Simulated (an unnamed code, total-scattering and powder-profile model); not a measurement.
## What does this PDF say?

The sample is crystalline LiCu3S3. G(r) = 4πr[ρ(r) − ρ₀] is calculated in real space: each pair gives a Gaussian of variance (Ui + Uj)(1 − δ₂/r² + Qbroad²r²) and weight bi bj/⟨b⟩², damped by exp(−(Qdamp r)²/2) and cut at Qmax. Settings: X-ray weights (bi = Z), Uiso Cu 0.0073, S 0.011, Li 0.0156 Å², Qmax 25 Å⁻¹, Qdamp 0.03 Å⁻¹, Qbroad 0.02 Å⁻¹, δ₂ 2.5 Å², r up to 12.0 Å.

```tsv
r (Å)	G (Å⁻²)
0.90	-0.70
1.10	-0.83
1.20	-0.94
1.40	-1.08
1.50	-1.16
1.70	-1.33
1.80	-1.34
2.00	-1.08
2.20	-0.07
2.30	1.23
2.50	2.50
2.60	-0.49
2.80	-2.09
3.00	-2.02
3.10	-1.68
3.30	2.65
3.40	3.21
3.60	1.46
3.70	1.55
3.90	1.33
4.10	0.24
4.20	-0.66
4.40	-2.73
4.50	-2.53
4.70	0.72
4.80	0.26
5.00	-2.34
5.20	1.45
5.30	3.01
5.50	0.05
5.60	-0.35
5.80	1.26
6.00	3.04
6.10	0.93
6.30	-3.40
6.40	-3.23
6.60	-0.69
6.70	-0.84
6.90	-2.42
7.10	-0.15
7.20	0.33
7.40	3.28
7.50	4.75
7.70	3.57
7.90	0.07
8.00	-1.71
8.20	-3.05
8.30	-3.16
8.50	-1.77
8.60	-0.87
8.80	1.53
9.00	2.93
9.10	1.17
9.30	-1.10
9.40	-1.52
9.60	-2.73
9.70	-2.06
9.90	-0.26
10.10	3.43
10.20	2.89
10.40	-1.32
10.50	-1.31
10.70	0.98
10.90	2.67
11.00	2.58
11.20	1.08
11.30	-0.39
11.50	-3.64
11.60	-4.77
11.80	-4.01
```

**Question.** Assign the peaks at low r and give the coordination.

| maximum (Å) | G (Å⁻²) | heaviest pairs near it |
| --- | --- | --- |
| 2.43 | 3.6 | Cu–S 2.138 to 2.419 Å, 3.3 per Cu on average |
| 3.37 | 3.3 | Cu–Cu 3.344 Å, 4 per Cu on average; S–S 3.344 Å, 4 per S on average |

Weights bi bj/⟨b⟩² an atom pair: Cu–Cu 2.16, Cu–S 1.19, Cu–Li 0.22, S–S 0.66, S–Li 0.12, Li–Li 0.02.

Further pairs under 3.3 Å, not among the heaviest above: S–Li 2.410 Å, 1.3 per S; Cu–S 2.437 Å, 0.3 per Cu; Cu–S 2.508 Å, 0.3 per Cu; S–Li 2.542 Å, 0.3 per S; Cu–Li 3.124 Å, 1.3 per Cu.

Below the shortest distance G follows −4πρ₀r with ρ₀ = 0.0611 Å⁻³, a slope of -0.768 Å⁻³. The cut at Qmax adds ripples of period 2π/Qmax = 0.25 Å.

The structure:

Space group P4mm (no. 99), a = 3.3436 Å, c = 10.2484 Å.

```csv
site,atom,x,y,z
1a,Cu,0,0,0.5413
1b,Cu,1/2,1/2,0.2548
1a,Cu,0,0,0.9944
1b,S,1/2,1/2,0.4925
1a,S,0,0,0.2033
1a,S,0,0,0.7860
1b,Li,1/2,1/2,0.7406
```

A made-up structure: cell and coordinates come from a PBE relaxation of a made-up starting structure.

The run (unnamed code, cell relaxation, PBE, spin-polarised, LiCu3S3, 7 atoms, k-mesh 8×8×3, cutoff 420 eV) took 86 s on 4 threads of Arm Neoverse V2, shared host.

[Logs are printed without paths, hosts, clocks, repeated set-up lines and the standing remarks that a program may print on its own settings, such as how far it seeks lower states.]

[A formula made up here can match a known compound.]
